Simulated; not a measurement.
# 3-layer puckered GeSe (AA) in a perpendicular field, part 2 of 3

What dipole does a perpendicular field induce in the 3-layer puckered GeSe (AA), and does the gap follow? A positive field points along +c.

Plane-wave DFT, PBE-D3(BJ), built-in PAW.

So far. Step 2 (Relaxing the slab): The lattice constant a goes from 4.260 to 4.255 Å.

### Step 3. Single point, field 0, start network

A sawtooth potential applies the field, turning back in the middle of the vacuum. With the dipole correction the typed value is the field outside the slab. The induced dipole is small, so the SCF threshold is tight.

The cell differs from the one that the last finished run ended in (c 58.588 → 32.236 Å).

File input.yaml:

```yaml
crystal:
  lattice:
    - [4.2552275017, 0.0, 0.0]
    - [0.0, 3.9432845083, 0.0]
    - [0.0, 0.0, 32.2361973968]
  atoms:
    - { symbol: Ge, position: [0.0466518348, 0.0, 0.2820529134] }
    - { symbol: Se, position: [0.4548566614, 0.5, 0.279189257] }
    - { symbol: Se, position: [0.9593498835, 0.0, 0.361392128] }
    - { symbol: Ge, position: [0.539943319, 0.5, 0.359265412] }
    - { symbol: Ge, position: [0.0442785788, 0.0, 0.460039849] }
    - { symbol: Se, position: [0.4549197226, 0.5, 0.4582233287] }
    - { symbol: Se, position: [0.9549197226, 0.0, 0.5417766713] }
    - { symbol: Ge, position: [0.5442785788, 0.5, 0.539960151] }
    - { symbol: Ge, position: [0.039943319, 0.0, 0.640734588] }
    - { symbol: Se, position: [0.4593498835, 0.5, 0.638607872] }
    - { symbol: Se, position: [0.9548566614, 0.0, 0.720810743] }
    - { symbol: Ge, position: [0.5466518348, 0.5, 0.7179470866] }
kpoints:
  mp_grid: { grid: [10, 12, 1] }
  band_path:
    path:
      - [0, 0, 0]
      - [0.5, 0, 0]
      - [0.5, 0.5, 0]
      - [0, 0, 0]
      - [0, 0.5, 0]
      - [0.5, 0.5, 0]
    npoints: 16
hamiltonian:
  xc: pbe
  dispersion: d3bj
scf:
  occupations: { method: fermi_dirac, width: 0.02585 }
  convergence: { dr2_threshold: 1.0e-10 }
efield:
  axis: 3
  dipole_correction: true
  ramp_position: 0.97
  ramp_width: 0.06
  amplitude: 0
output:
  dos: { projected: true, e_range: [-6, 5] }
  write_potential: true
  write_density: true
  volumetric_format: npy
  elf: true
```

Started as:

```bash
> dft run input.yaml --threads 4 --pin off --max-ram 16384MiB --backend cpu --events-out ev --progress --plain --runs-dir out
```

Numbers of over 12 decimals in the logs are rounded to 6 here.

Log:

```text
[...]
Crystal: 12 atoms, lattice volume = 540.910 Å³
Basis set: ecut = 420 eV, 10585 PW (Γ)
Bands: 108, of which v1, the nominal top of the filled ones, is band 90 counted from 1 (89 counted from 0)
Symmetry: 2 space group operations
k-points: 42 of 120 (time reversal used)
[...]
SCF iter   1: F=—  HF=-58590.647902 eV  |F-HF|=—  |Δ(HF+E_count)|=         —  Δρ=1.57e-3  dr2=9.02e-2  ethr=1.77e-3  p=0.000 e·Å  D=2.52e-13 V/Å  ΔV_dip=-0.00 eV  dr2_dipole=1.12e-9  V_vac-E_F(+/−)=4.25/4.25 eV  ⟨swp⟩=6.3  Hψ=16420  notcnv=0  defer=47
efield: sawtooth ramp at fractional position 0.9700 (set: `efield.ramp_position`, or a place that a band, a saddle search or an elastic batch's reference lends), width 0.0600; the density the first Hamiltonian is built on has a dipole p = 0.000 e·Å; the dipole correction subtracts the counter field D = 2.52e-13 V/Å, which shifts the + side's vacuum level by -0.00 eV against the − side's; the planar-averaged density in the ramp window peaks in size at 1.0e-5 e/Å³
[...]
SCF iter   2: F=—  HF=-58590.640278 eV  |F-HF|=—  |Δ(HF+E_count)|=   7.62e-3  Δρ=1.08e-3  dr2=7.46e-2  ethr=5.01e-5  p=-0.000 e·Å  D=-9.28e-6 V/Å  ΔV_dip=0.00 eV  dr2_dipole=2.46e-8  V_vac-E_F(+/−)=4.38/4.38 eV  ⟨swp⟩=2.7  Hψ=6288  notcnv=0  defer=456
[...]
SCF iter  14: F=-58590.634319 eV  HF=-58590.634319 eV  |F-HF|=5.82e-11  |Δ(HF+E_count)|=  1.46e-11  Δρ=3.88e-8  dr2=1.84e-11  ethr=1.00e-12  p=-0.000 e·Å  D=-2.49e-7 V/Å  ΔV_dip=0.00 eV  dr2_dipole=9.72e-15  V_vac-E_F(+/−)=4.15/4.15 eV  ⟨swp⟩=8.4  Hψ=14778  notcnv=0
[...]
SCF 1 converged in 14 iterations: F = -58590.634319 eV  dr2 = 1.84e-11
[...]
NSCF: frozen V_eff on 81 k-points
efield: sawtooth ramp at fractional position 0.9700 (kept from the solve that this one continues, or follows in the run), width 0.0600; the density the first Hamiltonian is built on has a dipole p = -0.000 e·Å; the dipole correction subtracts the counter field D = -2.49e-7 V/Å, which shifts the + side's vacuum level by +0.00 eV against the − side's; the planar-averaged density in the ramp window peaks in size at 7.6e-6 e/Å³
WARN: The output density's exchange-correlation potential varies sharply where the density is thin. Do not read a vacuum level from v_tot or v_xc, or from such a field of the output density. On a cell that repeats whose density bears no net charge and no dipole along the vacuum's axis use v_es (v_loc + v_h of the components); under efield.dipole_correction with no amplitude use v_es + v_field, which holds any externa [...]
SCF converged after 14 iterations
Free energy (F): -58590.634319 eV
[...]
Internal energy: -58590.634319 eV  (E = F + TS)
E sigma→0 (E₀):  -58590.634319 eV
Fermi energy:    2.645180 eV
Dipole field:    D = -0.000000 V/Å  (p = -0.000001 e·Å, saw-weighted, corrected)
Work function:   Φ+ = 4.1451 eV   Φ− = 4.1451 eV
Levels:          The Fermi level and band energies are counted from a zero that moves with the ramp; work functions are not
[...]
--- Band table (eV; the first three rows and the last of 42) ---
  k-point 0: bands = [... 86 lower, 0.3510, 0.8704, 1.4385, 1.4821, 3.7154, 4.0547, 4.7523, 4.9266, ... 14 higher]
  k-point 1: bands = [... 86 lower, 0.5448, 0.8478, 1.4246, 1.5212, 3.6646, 4.0648, 4.9366, 5.0757, ... 14 higher]
  k-point 2: bands = [... 86 lower, 0.8556, 0.8682, 1.3748, 1.6100, 3.5324, 4.1053, 4.9433, 4.9969, ... 14 higher]
  k-point 41: bands = [... 86 lower, 0.2004, 0.2004, 1.0660, 1.0660, 4.5341, 4.5341, 5.3250, 5.3250, ... 14 higher]
```

The job ended after 3.5 min (4 threads of Arm Neoverse V1, shared host; peak memory 3.7 GiB; 14 min of CPU time).

Numbers from this step:

* dipole along the normal: -9.86e-7 e·Å
* gap along the path: 0.8421 eV
* smallest direct gap along the path: 1.012 eV
* ionisation energy, upper face: 4.586 eV
* electron affinity, upper face: 3.744 eV
* gap, the smaller of path and mesh: 0.8421 eV

Running mean over a fixed 2.5 Å (it still follows the layers) of the planar mean; the ramp of the sawtooth is left out. Electron's electrostatic potential energy less the Fermi level against z:

z (Å), electron's electrostatic potential energy less the Fermi level (eV) and a bar from the least value:
```
        4       4.14 ##############################
        5       4.14 ##############################
        6       4.10 ##############################
        7       3.33 ###########################
        8      -0.89 ###########
        9      -3.66 #
       10      -3.89 
       11      -3.90 
       12      -3.47 ##
       13      -0.89 ###########
       14      -2.41 ######
       15      -3.83 
       16      -3.63 #
       17      -3.80 
       18      -3.10 ###
       19      -0.78 ############
       20      -2.97 ####
       21      -3.90 
       22      -3.93 
       23      -3.77 #
       24      -1.96 #######
       25       2.62 ########################
       26       4.06 ##############################
       27       4.14 ##############################
       28       4.14 ##############################
```

The density of states has structure finer than the step of the table below, so its rows give means over 0.25 eV, whole bins alone (the curve runs from -6 to 2.38 eV). Peaks (eV: height): -3.960: 11.6, -3.740: 17.1, -3.160: 11.8, -2.770: 12.7, -1.230: 10.9, 0.860: 11.3, 1.440: 11.6.

Density of states against energy, zero at the Fermi level of the run, which the smearing sets inside the gap; means over each step:

```
energy (eV)  density of states (states/eV a cell)
      -5.75                                     0
      -5.50                                  1.77
      -5.25                                  4.74
      -5.00                                  4.89
      -4.75                                  4.64
      -4.50                                  6.66
      -4.25                                  6.71
      -4.00                                  10.5
      -3.75                                  10.5
      -3.50                                  8.61
      -3.25                                  9.82
      -3.00                                  10.6
      -2.75                                  9.94
      -2.50                                  10.1
      -2.25                                  5.97
      -2.00                                  4.50
      -1.75                                  7.69
      -1.50                                  8.47
      -1.25                                  8.37
      -1.00                                  6.68
      -0.75                                  3.09
      -0.50                                 0.308
      -0.25                                     0
       0.00                                     0
       0.25                                     0
       0.50                                 0.724
       0.75                                  4.63
       1.00                                  5.66
       1.25                                  7.98
       1.50                                  9.12
       1.75                                  8.90
       2.00                                  9.22
       2.25                                  9.22
```

Projected DOS per atom over height of the atomic layer and energy from the Fermi level. Layers: GeSe GeSe GeSe GeSe GeSe GeSe from below.

Values in states/eV, 22 rows by 6 columns, each cell a mean:
```
0.74 0.68 0.66 0.66 0.68 0.74
0.79 0.66 0.72 0.72 0.66 0.79
0.73 0.74 0.68 0.68 0.74 0.73
0.49 0.49 0.54 0.54 0.49 0.49
0.17 0.20 0.28 0.28 0.20 0.17
0.00 0.00 0.00 0.00 0.00 0.00
0.00 0.00 0.00 0.00 0.00 0.00
0.05 0.03 0.02 0.02 0.03 0.05
0.42 0.37 0.43 0.43 0.37 0.42
0.80 0.63 0.60 0.60 0.63 0.80
0.72 0.62 0.65 0.65 0.62 0.72
0.39 0.37 0.46 0.46 0.37 0.39
0.79 0.72 0.58 0.58 0.72 0.79
0.86 0.79 0.81 0.81 0.79 0.86
0.79 0.81 0.95 0.95 0.81 0.79
0.75 0.76 0.75 0.75 0.76 0.75
0.83 0.89 0.83 0.83 0.89 0.83
0.56 0.62 0.52 0.52 0.62 0.56
0.40 0.47 0.48 0.48 0.47 0.40
0.33 0.42 0.49 0.49 0.42 0.33
0.17 0.25 0.25 0.25 0.25 0.17
0.00 0.00 0.00 0.00 0.00 0.00
```
Columns: height of the atomic layer (Å) from 9.05 to 23.2 (not evenly spaced); rows upwards: energy from the Fermi level (eV) from -5.96 to 2.32.

The electronic bands at the labelled points (eV, zero at the Fermi level of the run, which the smearing sets inside the gap):

```
  point  band 87  band 88  band 89  band 90  band 91  band 92  band 93  band 94
      Γ    -2.29    -1.77    -1.21    -1.16     1.07     1.41     2.11     2.28
halfway    -1.38    -1.30    -1.16    -1.10     0.83     1.57     1.64     1.69
      X    -0.84    -0.84    -0.74    -0.74     0.79     0.79     0.94     0.94
halfway    -2.05    -2.05    -1.58    -1.58     1.58     1.58     2.58     2.58
      S    -2.44    -2.44    -1.58    -1.58     1.89     1.89     2.68     2.68
halfway    -1.59    -1.28    -1.06    -0.75     0.78     1.20     1.33     1.42
      Γ    -2.29    -1.77    -1.21    -1.16     1.07     1.41     2.11     2.28
halfway    -1.55    -1.45    -1.30    -0.96     0.75     1.46     1.60     1.61
      Y    -1.29    -1.29    -0.97    -0.97     0.48     0.48     0.81     0.81
halfway    -2.26    -2.26    -1.56    -1.56     1.52     1.52     2.38     2.38
      S    -2.44    -2.44    -1.58    -1.58     1.89     1.89     2.68     2.68
```

Valence density in the ca plane at fractional y = 0.000, with atoms of Ge and Se within 0.2 Å of it. It is the smooth field of the valence electrons, not physical close to the nuclei.

Values in e/Å³, 6 rows by 16 columns, each cell a mean:
```
 0  0  0  0  0  0  0  1  2  0 12  4  0  1  2  0
 0  0  0  0  0  0  0  0  0  0  1  0  0  0  0  0
 0  0  0  0  0  0  0  0  0  0  0  0  0  0  0  0
 0  0  0  0  0  0  0  0  0  0  0  0  0  0  0  0
 0  0  0  0  0  0  0  0  1  0  0  0  0  1  1  0
 0  0  0  0  0  0  0  3 18  0  7  2  0 10 11  0
```
Columns run along c (16.0 Å, from fractional 0.03 to 0.53 of the cell), rows up along a (4.3 Å). Atoms in or near the plane, at fractional coordinates: Ge at (0.28, 0.05), Se at (0.36, 0.96), Ge at (0.46, 0.04).

Electrostatic potential energy in the ca plane at fractional y = 0.000, with atoms of Ge and Se within 0.2 Å of it. With pseudopotentials it is smooth inside the atoms' cores, unlike the true potential.

Values in eV, 6 rows by 16 columns, each cell a mean:
```
  7   7   7   7   7   7   6  -8 -20  -3 -12 -10   4 -15 -15  -4
  7   7   7   7   7   7   7   4   3   4  -6  -1   6   3   3   3
  7   7   7   7   7   7   7   6   6   6   5   5   6   6   6   6
  7   7   7   7   7   7   6   5   3   5   5   6   6   4   4   6
  7   7   7   7   7   7   6  -6 -16   2  -1   2   4 -11 -12   3
  7   7   7   7   7   7   5 -18 -30  -5 -13 -10   3 -25 -26  -4
```
Columns run along c (16.0 Å, from fractional 0.03 to 0.53 of the cell; values clipped at the 3rd and 97th percentile), rows up along a (4.3 Å). Atoms in or near the plane, at fractional coordinates: Ge at (0.28, 0.05), Se at (0.36, 0.96), Ge at (0.46, 0.04).

ELF in the ca plane at fractional y = 0.000, with atoms of Ge and Se within 0.2 Å of it. It is the smooth field of the valence electrons, not physical close to the nuclei.

Ten even steps from '0' (0.00) to '9' (0.83), each cell a mean:
```
00000000000000002699742345895248953664234579
00000000000000001379876544688679842576654468
00000000000000000024666422478888620256642247
00000000000000000000111100146665300011110014
00000000000000000000000000012221000000000001
00000000000000000000000000000000000000000000
00000000000000000000112210001110000011211000
00000000000000000012333321134554200133332112
00000000000000000135543333478998621344333346
00000000000000001477520134799999942541013469
00000000000000002688610035896359953551003589
```
Columns run along c (16.0 Å, from fractional 0.03 to 0.53 of the cell), rows up along a (4.3 Å). Atoms in or near the plane, at fractional coordinates: Ge at (0.28, 0.05), Se at (0.36, 0.96), Ge at (0.46, 0.04).

The gap is 0.84 eV, with the valence edge 4.59 eV and the conduction edge 3.74 eV under the upper vacuum level.

### Step 4. Atoms held, field 0.05 V/Å

input.yaml, as its differences from that of step 3:

```diff
@@ -40,5 +40,4 @@
   ramp_width: 0.06
-  amplitude: 0
+  amplitude: 0.05
 output:
-  dos: { projected: true, e_range: [-6, 5] }
   write_potential: true
@@ -46,2 +45 @@
   volumetric_format: npy
-  elf: true
```

Log:

```text
[...]
Crystal: 12 atoms, lattice volume = 540.910 Å³
Basis set: ecut = 420 eV, 10585 PW (Γ)
Bands: 108, of which v1, the nominal top of the filled ones, is band 90 counted from 1 (89 counted from 0)
Symmetry: 2 space group operations
k-points: 42 of 120 (time reversal used)
[...]
k-point 0: bands = [... 86 lower, 0.3529, 0.8700, 1.4362, 1.4846, 3.7143, 4.0549, 4.7517, 4.9250, ... 14 higher]
  k-point 1: bands = [... 86 lower, 0.5459, 0.8475, 1.4237, 1.5223, 3.6637, 4.0649, 4.9363, 5.0748, ... 14 higher]
  k-point 2: bands = [... 86 lower, 0.8481, 0.8756, 1.3747, 1.6103, 3.5317, 4.1052, 4.9404, 4.9991, ... 14 higher]
  k-point 41: bands = [... 86 lower, 0.2000, 0.2005, 1.0623, 1.0700, 4.5289, 4.5386, 5.3143, 5.3305, ... 14 higher]
[key lines of the parts left out:]
SCF converged after 17 iterations
Free energy (F): -58590.636185 eV
Fermi energy:    2.647095 eV
Dipole field:    D = 0.024969 V/Å  (p = 0.074640 e·Å, saw-weighted, corrected)
```

Wall time 3.7 min (4 threads); peak memory 3 GiB.

The dipole is 0.0746 e·Å, and the gap 0.830 eV.

### Step 5. Single point, field -0.05 V/Å

input.yaml, as its differences from that of step 4:

```diff
@@ -40,3 +40,3 @@
   ramp_width: 0.06
-  amplitude: 0.05
+  amplitude: -0.05
 output:
```

Log:

```text
[...]
Crystal: 12 atoms, lattice volume = 540.910 Å³
Basis set: ecut = 420 eV, 10585 PW (Γ)
Bands: 108, of which v1, the nominal top of the filled ones, is band 90 counted from 1 (89 counted from 0)
Symmetry: 2 space group operations
k-points: 42 of 120 (time reversal used)
[...]
k-point 0: bands = [... 86 lower, 0.3529, 0.8700, 1.4362, 1.4846, 3.7143, 4.0549, 4.7517, 4.9250, ... 14 higher]
  k-point 1: bands = [... 86 lower, 0.5459, 0.8475, 1.4237, 1.5223, 3.6637, 4.0649, 4.9363, 5.0749, ... 14 higher]
  k-point 2: bands = [... 86 lower, 0.8481, 0.8756, 1.3747, 1.6103, 3.5317, 4.1052, 4.9404, 4.9991, ... 14 higher]
  k-point 41: bands = [... 86 lower, 0.2001, 0.2005, 1.0623, 1.0700, 4.5289, 4.5386, 5.3143, 5.3305, ... 14 higher]
[key lines of the parts left out:]
SCF converged after 17 iterations
Free energy (F): -58590.636186 eV
Fermi energy:    2.647096 eV
Dipole field:    D = -0.024970 V/Å  (p = -0.074641 e·Å, saw-weighted, corrected)
```

Elapsed: 3.7 min, on 4 threads; peak memory 3 GiB; 15 min of CPU time.

The dipole is -0.0746 e·Å, and the gap 0.830 eV.

### Step 6. Atoms held, field 0.1 V/Å

input.yaml, as its differences from that of step 5:

```diff
@@ -38,5 +38,5 @@
   dipole_correction: true
-  ramp_position: 0.97
-  ramp_width: 0.06
-  amplitude: -0.05
+  ramp_position: 0.9659
+  ramp_width: 0.0682
+  amplitude: 0.1
 output:
```

Log:

```text
[...]
Crystal: 12 atoms, lattice volume = 540.910 Å³
Basis set: ecut = 420 eV, 10585 PW (Γ)
Bands: 108, of which v1, the nominal top of the filled ones, is band 90 counted from 1 (89 counted from 0)
Symmetry: 2 space group operations
k-points: 42 of 120 (time reversal used)
[...]
k-point 0: bands = [... 86 lower, 0.3583, 0.8688, 1.4302, 1.4909, 3.7112, 4.0555, 4.7497, 4.9207, ... 14 higher]
  k-point 1: bands = [... 86 lower, 0.5492, 0.8467, 1.4210, 1.5254, 3.6610, 4.0651, 4.9354, 5.0723, ... 14 higher]
  k-point 2: bands = [... 86 lower, 0.8363, 0.8869, 1.3742, 1.6113, 3.5298, 4.1048, 4.9327, 5.0044, ... 14 higher]
  k-point 41: bands = [... 86 lower, 0.1995, 0.2004, 1.0587, 1.0742, 4.5230, 4.5425, 5.3018, 5.3265, ... 14 higher]
[key lines of the parts left out:]
SCF converged after 16 iterations
Free energy (F): -58590.641784 eV
Fermi energy:    2.651531 eV
Dipole field:    D = 0.049940 V/Å  (p = 0.149283 e·Å, saw-weighted, corrected)
```

It took 3.6 min on 4 threads; peak memory 3 GiB.

The dipole is 0.149 e·Å, and the gap 0.811 eV.

### Step 7. Single point, field -0.1 V/Å

input.yaml, as its differences from that of step 6:

```diff
@@ -40,3 +40,3 @@
   ramp_width: 0.0682
-  amplitude: 0.1
+  amplitude: -0.1
 output:
```

Log:

```text
[...]
Crystal: 12 atoms, lattice volume = 540.910 Å³
Basis set: ecut = 420 eV, 10585 PW (Γ)
Bands: 108, of which v1, the nominal top of the filled ones, is band 90 counted from 1 (89 counted from 0)
Symmetry: 2 space group operations
k-points: 42 of 120 (time reversal used)
[...]
k-point 0: bands = [... 86 lower, 0.3583, 0.8688, 1.4302, 1.4909, 3.7112, 4.0555, 4.7498, 4.9207, ... 14 higher]
  k-point 1: bands = [... 86 lower, 0.5492, 0.8467, 1.4210, 1.5254, 3.6610, 4.0651, 4.9354, 5.0723, ... 14 higher]
  k-point 2: bands = [... 86 lower, 0.8363, 0.8869, 1.3742, 1.6113, 3.5298, 4.1049, 4.9327, 5.0044, ... 14 higher]
  k-point 41: bands = [... 86 lower, 0.1995, 0.2004, 1.0587, 1.0742, 4.5231, 4.5425, 5.3018, 5.3265, ... 14 higher]
[key lines of the parts left out:]
SCF converged after 16 iterations
Free energy (F): -58590.641784 eV
Fermi energy:    2.651533 eV
Dipole field:    D = -0.049940 V/Å  (p = -0.149284 e·Å, saw-weighted, corrected)
```

The job ended after 3.6 min (4 threads; peak memory 3 GiB; 14 min of CPU time).

The dipole is -0.149 e·Å, and the gap 0.811 eV.

### Step 8. Atoms held, field 0.2 V/Å

input.yaml, as its differences from that of step 7:

```diff
@@ -40,3 +40,3 @@
   ramp_width: 0.0682
-  amplitude: -0.1
+  amplitude: 0.2
 output:
```

Log:

```text
[...]
Crystal: 12 atoms, lattice volume = 540.910 Å³
Basis set: ecut = 420 eV, 10585 PW (Γ)
Bands: 108, of which v1, the nominal top of the filled ones, is band 90 counted from 1 (89 counted from 0)
Symmetry: 2 space group operations
k-points: 42 of 120 (time reversal used)
[...]
k-point 0: bands = [... 86 lower, 0.3765, 0.8641, 1.4138, 1.5087, 3.6987, 4.0576, 4.7419, 4.9065, ... 14 higher]
  k-point 1: bands = [... 86 lower, 0.5612, 0.8432, 1.4116, 1.5362, 3.6504, 4.0658, 4.9312, 5.0607, ... 14 higher]
  k-point 2: bands = [... 86 lower, 0.8116, 0.9097, 1.3723, 1.6154, 3.5222, 4.1033, 4.9095, 5.0181, ... 14 higher]
  k-point 41: bands = [... 86 lower, 0.1979, 0.1996, 1.0523, 1.0832, 4.5094, 4.5482, 5.2754, 5.3055, ... 14 higher]
[key lines of the parts left out:]
SCF converged after 16 iterations
Free energy (F): -58590.664179 eV
Fermi energy:    2.661110 eV
Dipole field:    D = 0.099892 V/Å  (p = 0.298604 e·Å, saw-weighted, corrected)
```

Wall time 3.7 min (4 threads); peak memory 3 GiB; 15 min of CPU time.

The dipole is 0.299 e·Å, and the gap 0.767 eV.

(Continued in part 3 of 3.)

[Logs are printed without paths, hosts, clocks, repeated set-up lines and the standing remarks that a program may print on its own settings, such as how far it seeks lower states.]

[Hosts, paths, dates, database ids (printed as entryN), source tags and the programs' standing remarks are cut or masked in the printed files.]

[Maps of the electrostatic potential energy from the program leave out the sawtooth potential of an applied field or a dipole correction, so their vacuum need not be flat; planar profiles and work functions include it.]

[The density of states shown here was stored with 400 of the rows of the run's finer table, so its peaks can read low, often by over a quarter, or be missed, and its means over a window can be off by a tenth or more.]
